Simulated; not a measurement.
Computed results, one entry a study.

How much does Ta in Ru(0001), 2x2 scatter?. The cell holds 64 atoms: 63 Ru and 1 Ta. Cell: a = 5.412 Å, b = 5.412 Å, c = 34.255 Å, α = 90.0°, β = 90.0°, γ = 120.0°. It derives from Ru. Regions: lead, 40 atoms (40 Ru); scattering region, 24 atoms (23 Ru and 1 Ta). The structure is stacked along c, and the current runs across the ab planes. The calculation used plane-wave DFT, PBE, PAW files; relaxation with the lead's layers held; PAW set soft_1 (and 2 further levels or steps), with cutoff 420 eV, 5×5×1 k-mesh, Fermi-Dirac occupations, smearing width 0.1 eV, face Ru(0001), defect Ta, site substitutional, lateral cell 2x2, PAW set soft 1 in one of its runs. The share of channels that pass, rigid is 0.727 and the area resistance, rigid is 0.208 fΩ m². The resistivity per at.% from the area resistance, times 3/4, rigid is 2.92 µΩ cm and the share of channels that pass, relaxed is 0.748. The area resistance, relaxed is 0.201 fΩ m² and the resistivity per at.% from the area resistance, times 3/4, relaxed is 2.82 µΩ cm. It took 3 runs, 16 min in all on 4 threads of Intel Xeon Platinum 8175M at 2.50GHz (Skylake/Cascade Lake), shared host (the runs of this entry). The plane of defects adds 0.20 fΩ m². Scaled to one atomic per cent that is 3.8 µΩ cm as it stands and 2.8 with the factor 3/4 for isotropic scattering on a spherical Fermi surface; with the reflection in place of the resistance taken as linear in the density it would be 2.1. These are rough estimates of the dilute value, not bounds. One Ta in each 2x2 cell reflects 25 % of the lead's channels. This run has no spin polarisation although its electron count is odd. The program's warnings: symmetry narrowed by constraints. Spin-orbit coupling is left out, which matters for Ta.

[Hosts, paths, dates, database ids (printed as entryN), source tags and the programs' standing remarks are cut or masked in the printed files.]
